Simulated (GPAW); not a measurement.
# rock-salt (TiN)₁₋ₓ(ZrN)ₓ at x = 0.5: the N K absorption edge, part 3 of 3

Aim: the N K edge in rock-salt (TiN)₁₋ₓ(ZrN)ₓ at x = 0.5, one member of a composition series.

GPAW 26.7.0; X-ray absorption from dipole matrix elements to empty bands, plane-wave PAW PBE.

So far. Step 5 (Spectrum with XCH, N atom 2): Main maxima below 24 eV (height): 2.5 eV (2.19), 6.6 eV (1.39) and 12.0 eV (1.30). A K edge sees empty p states; the first features are N p mixed into the empty d states of the Ti and Zr neighbours, and the broad ones above probably into the cations' higher empty bands. Step 5 (Spectrum with XCH, N atom 2): The total-energy difference is 405.29 eV.

**7. Spectrum with XCH, Ti atom 9**

The holes are 6.2 Å apart. The excited electron is kept in the cell, where it fills the lowest empty states and screens the hole. After the field has converged, empty bands are computed with the density fixed and the dipole matrix elements are summed.

The absorber has 6 N at 2.15 Å (octahedral).

Contents of xas.py:

```python
import numpy as np
from ase import Atoms
from ase.parallel import parprint, paropen
from gpaw import GPAW, PW, FermiDirac, Mixer, MixerDif, setup_paths
from gpaw.test import gen
setup_paths.insert(0, '.')
gen('Ti', name='fch1s', xcname='PBE', corehole=(1, 0, 1), write_xml=True)
from gpaw.mpi import world
world.barrier()

atoms = Atoms('TiNZrNZrNZrNTiNZrNTiNTiN',
    cell=[[0, 4.409, 4.409],
     [4.409, 0, 4.409],
     [4.409, 4.409, 0]],
    scaled_positions=[[0.9988225, 0.9989929, 0.9995572],
     [0.7442523, 0.2552847, 0.2445867],
     [0.0003642, 0.999831, 0.5000207],
     [0.7387346, 0.2496181, 0.7615833],
     [0.0001988, 0.4994911, 0.0004953],
     [0.7440721, 0.7552289, 0.244922],
     [0.9996339, 0.499823, 0.5006391],
     [0.7386609, 0.7499854, 0.7618369],
     [0.5007161, 0.9992602, 0.0006282],
     [0.2612133, 0.250008, 0.2391082],
     [0.49998, 0.9999689, 0.5006499],
     [0.2553134, 0.243466, 0.7566906],
     [0.5000278, 0.4995841, 0.000302],
     [0.261155, 0.749564, 0.2392532],
     [0.5007117, 0.4999873, 0.5012053],
     [0.256002, 0.7436088, 0.7558069]],
    pbc=True)
atoms.calc = calc = GPAW(legacy_gpaw=True, mode=PW(500, force_complex_dtype=True), xc='PBE', setups={8: 'fch1s'},
    kpts={'size': (4, 4, 4), 'gamma': True}, occupations=FermiDirac(0.1),
    charge=-1, mixer=Mixer(0.1, 5, 50), maxiter=150,
    convergence={'density': 0.0001, 'eigenstates': 1e-6}, txt='scf.txt')
energy = atoms.get_potential_energy() + calc.get_reference_energy()
ef = calc.get_fermi_level()
out = dict(energy=energy, fermi=ef, forces=atoms.get_forces().tolist())
parprint(f'all-electron energy {energy:.4f} eV, Fermi level {ef:.4f} eV')
ev = np.array([[calc.get_eigenvalues(k, s) for k in range(len(calc.get_ibz_k_points()))] for s in range(calc.get_number_of_spins())])
out['homo'], out['lumo'], out['counts'] = ev[ev < ef].max(), ev[ev > ef].min(), sorted(set((ev < ef).sum((0, 2)).tolist()))
out['filled'] = (ev[:, 0] < ef).sum(1).tolist()

from ase.units import Ha
from gpaw.xas import dipole_matrix_elements
nb = int(calc.get_number_of_electrons() / 2) + 130
top, nb = nb, nb + 8 + nb // 12
nscf = calc.fixed_density(kpts={'size': (6, 6, 6), 'gamma': True}, nbands=nb,
    convergence={'bands': top, 'eigenstates': 5e-3}, maxiter=60, txt='nscf.txt')
cell = atoms.cell.array
ops = [cell.T @ U.T @ np.linalg.inv(cell.T) for U in nscf.wfs.kd.symmetry.op_scc]
E = np.arange(-6, 30, 0.1)
fwhm = np.interp(E, [4, 25], [0.94, 3.5])
Y, X, zero, highest = 0, 0, 1e9, 1e9
for spin in range(nscf.get_number_of_spins()):
    wfs = nscf.wfs
    mine = wfs.bd.get_slice()  # this rank's bands
    A = dipole_matrix_elements(wfs.setups[8])
    eps = np.zeros((wfs.kd.nibzkpts, nb))
    d = np.zeros((3, A.shape[1], wfs.kd.nibzkpts, nb), complex)
    for kpt in wfs.kpt_u:
        if kpt.s == spin and 8 in kpt.P_ani:
            eps[kpt.k, mine] = kpt.eps_n * Ha
            d[:, :, kpt.k, mine] = (kpt.weight * wfs.nspins / 2) ** 0.5 * np.inner(A, kpt.P_ani[8])
    world.sum(eps)
    world.sum(d)
    T = np.einsum('amkn,bmkn->abkn', d, d.conj()).real
    T = sum(np.einsum('ai,ijkn,bj->abkn', R, T, R) for R in ops) / len(ops)
    empty = eps > ef
    zero, highest = min(zero, eps[empty].min()), min(highest, eps[:, top - 1].min())
    lines = [(eps, T, empty)] if spin == 0 else lines + [(eps, T, empty)]
for eps, T, empty in lines:
    f = np.einsum('aakn->akn', T).reshape(3, -1)
    x = eps.ravel() - zero
    w = np.interp(x, E, fwhm) / 2.35482
    g = np.exp(-0.5 * ((E[:, None] - x) / w) ** 2) / (w * (2 * np.pi) ** 0.5)
    Y = Y + (f * empty.ravel()) @ g.T
    X = X + (f * ~empty.ravel()) @ g.T
out.update(E=E.round(2).tolist(), xas=Y.tolist(), xes=X.tolist(), zero=zero, valid=highest - zero, nk=len(eps), nb=nb)
for i in range(0, len(E), 10):
    parprint(f'{E[i]:7.2f}', *(f'{v:10.3e}' for v in Y[:, i]))
import json
with paropen('out.json', 'w') as f:
    json.dump(out, f)
```

The run is started by

```console
$ OMP_NUM_THREADS=1 mpirun -n 4 gpaw python xas.py
```

Numbers of over 12 decimals in the logs are rounded to 6 here.

What it wrote:

```text
Input parameters:
  charge: -1
  convergence: {density: 0.0001,
                eigenstates: 1e-06}
  kpts: {gamma: True,
         size: (4, 4, 4)}
  maxiter: 150
  mixer: {backend: pulay,
          beta: 0.1,
          method: separate,
          nmaxold: 5,
          weight: 50}
  mode: {ecut: 500.0,
         force_complex_dtype: True,
         name: pw}
  occupations: {fixmagmom: False,
[...]
*d    :     0.343888
--------------------------------

Diagonalizing with gridspacing h=0.050

state   all-electron     PAW
-------------------------------
3s:      -2.998602    -2.998884
3p:      -2.109826    -2.110472
3d:      -0.656112    -0.656704
*f:                   -0.028297
-------------------------------
all-electron energy -491485.7578 eV, Fermi level 12.6034 eV
[...]
28.00  5.184e-07  5.229e-07  5.406e-07
  29.00  5.974e-07  6.156e-07  6.569e-07
[key lines of the parts left out:]
Converged after 24 iterations.
Dipole moment: (0.112908, -0.005182, 0.347219) |e|*Ang
Free energy:   -157.355263
Fermi level: 12.60337
```

Run time: 11 min. Hardware: 4 MPI ranks of Intel Xeon Platinum 8223CL at 3.00GHz (Skylake/Cascade Lake), shared host; peak memory 1.2 GiB; 46 min of CPU time.

The Ti K spectrum, Ti atom 9, excited-electron core hole (neutral cell) (energy from the lowest empty level; intensity scaled to a mean of 1 over the first 20 eV):

| E (eV) | isotropic | ε ∥ x | ε ∥ y | ε ∥ z |
| --- | --- | --- | --- | --- |
| -2.0 | 0.00 | 0.00 | 0.00 | 0.00 |
| -1.0 | 0.00 | 0.00 | 0.00 | 0.00 |
| 0.0 | 0.02 | 0.01 | 0.02 | 0.02 |
| 1.0 | 0.05 | 0.04 | 0.04 | 0.06 |
| 2.0 | 0.07 | 0.06 | 0.06 | 0.09 |
| 3.0 | 0.09 | 0.08 | 0.10 | 0.11 |
| 4.0 | 0.07 | 0.08 | 0.07 | 0.06 |
| 5.0 | 0.45 | 0.52 | 0.44 | 0.40 |
| 6.0 | 1.01 | 0.96 | 1.03 | 1.04 |
| 7.0 | 0.53 | 0.56 | 0.51 | 0.51 |
| 8.0 | 0.37 | 0.44 | 0.35 | 0.33 |
| 9.0 | 0.47 | 0.60 | 0.44 | 0.35 |
| 10.0 | 0.72 | 0.74 | 0.73 | 0.70 |
| 11.0 | 1.07 | 0.76 | 1.17 | 1.30 |
| 12.0 | 1.57 | 1.22 | 1.68 | 1.80 |
| 13.0 | 2.00 | 2.21 | 1.90 | 1.89 |
| 14.0 | 2.14 | 2.54 | 1.96 | 1.91 |
| 15.0 | 2.19 | 2.24 | 2.22 | 2.10 |
| 16.0 | 2.22 | 2.09 | 2.29 | 2.27 |
| 17.0 | 1.89 | 1.81 | 1.90 | 1.97 |
| 18.0 | 1.41 | 1.45 | 1.40 | 1.37 |
| 19.0 | 1.11 | 1.19 | 1.10 | 1.03 |
| 20.0 | 1.04 | 1.05 | 1.01 | 1.05 |
| 21.0 | 1.04 | 0.98 | 1.01 | 1.13 |
| 22.0 | 1.06 | 0.99 | 1.05 | 1.13 |
| 23.0 | 1.07 | 1.04 | 1.10 | 1.09 |
| 24.0 | 1.06 | 1.05 | 1.09 | 1.05 |
| 25.0 | 1.01 | 1.01 | 1.05 | 0.98 |
| 26.0 | 0.97 | 0.98 | 1.00 | 0.93 |
| 27.0 | 1.02 | 1.03 | 1.03 | 1.00 |
| 28.0 | 1.20 | 1.18 | 1.19 | 1.23 |
| 29.0 | 1.42 | 1.36 | 1.40 | 1.49 |

Main maxima below 29 eV (height): 5.9 eV (1.01) and 15.7 eV (2.23). A K edge sees empty p states. The first eV above the zero hold little dipole weight, as the lowest empty bands are of d character; the main edge, of 4p character, rises through 0.6 near 10 eV above the zero.

The total-energy difference is 4984.02 eV. One term is added: -22.82 eV, since the hole is spin-paired here and a spin-polarised one costs that much less in the free atom (computed apart). The photon energy is then 4961.20 eV. The tabulated edge of the element is 4966 eV. The functional leaves an error of a few eV in such absolute values.

**8. Outcome**

```json
{
  "absorber and edge": "N K, atom 2 of the ground-state input (counted from 1)",
  "surroundings": "1 Ti at 2.15 Å, 2 Zr at 2.20 Å, 2 Ti at 2.21 Å and 1 Zr at 2.26 Å (distorted octahedral)",
  "highest intensity below 16 eV": "2.5 eV above the zero, height 2.19",
  "photon energy of the zero, with the added terms": "397.5 eV (raw 405.3 eV; uncertain by a few eV)"
}
```

What this shows: The N K edge of atom 2, with 1 Ti at 2.15 Å, 2 Zr at 2.20 Å, 2 Ti at 2.21 Å and 1 Zr at 2.26 Å (distorted octahedral), has its highest intensity of the first 16 eV at 2.5 eV above the zero, near 400 eV in photon energy (uncertain by a few eV), 2.2 times the mean level of the first 20 eV (Gaussian full width 0.9 eV up to 4 eV, rising linearly to 3.5 eV at 25 eV). At the N K edge of atom 2 polarisation matters most near 2.4 eV, where the curves differ by 3.0 on this scale. The holes are only 6.2 Å apart, so the shape is probably not converged with cell size; no larger cell was run here.

[Banner, clock and machine lines of the logs are left out without a mark of their own.]

[Logs are printed without paths, hosts, clocks, repeated set-up lines and the standing remarks that a program may print on its own settings, such as how far it seeks lower states.]

[Hosts, paths, dates, database ids (printed as entryN), source tags and the programs' standing remarks are cut or masked in the printed files.]

[Lists of maxima count a maximum above −3 eV only where it reaches 4 % of the highest in the window and stands out from its surroundings by 2 % of it (1.5 % where it reaches 55 %); shoulders and weaker maxima are passed over, and of the rest the first, up to two pre-edge ones and the few strongest are named.]
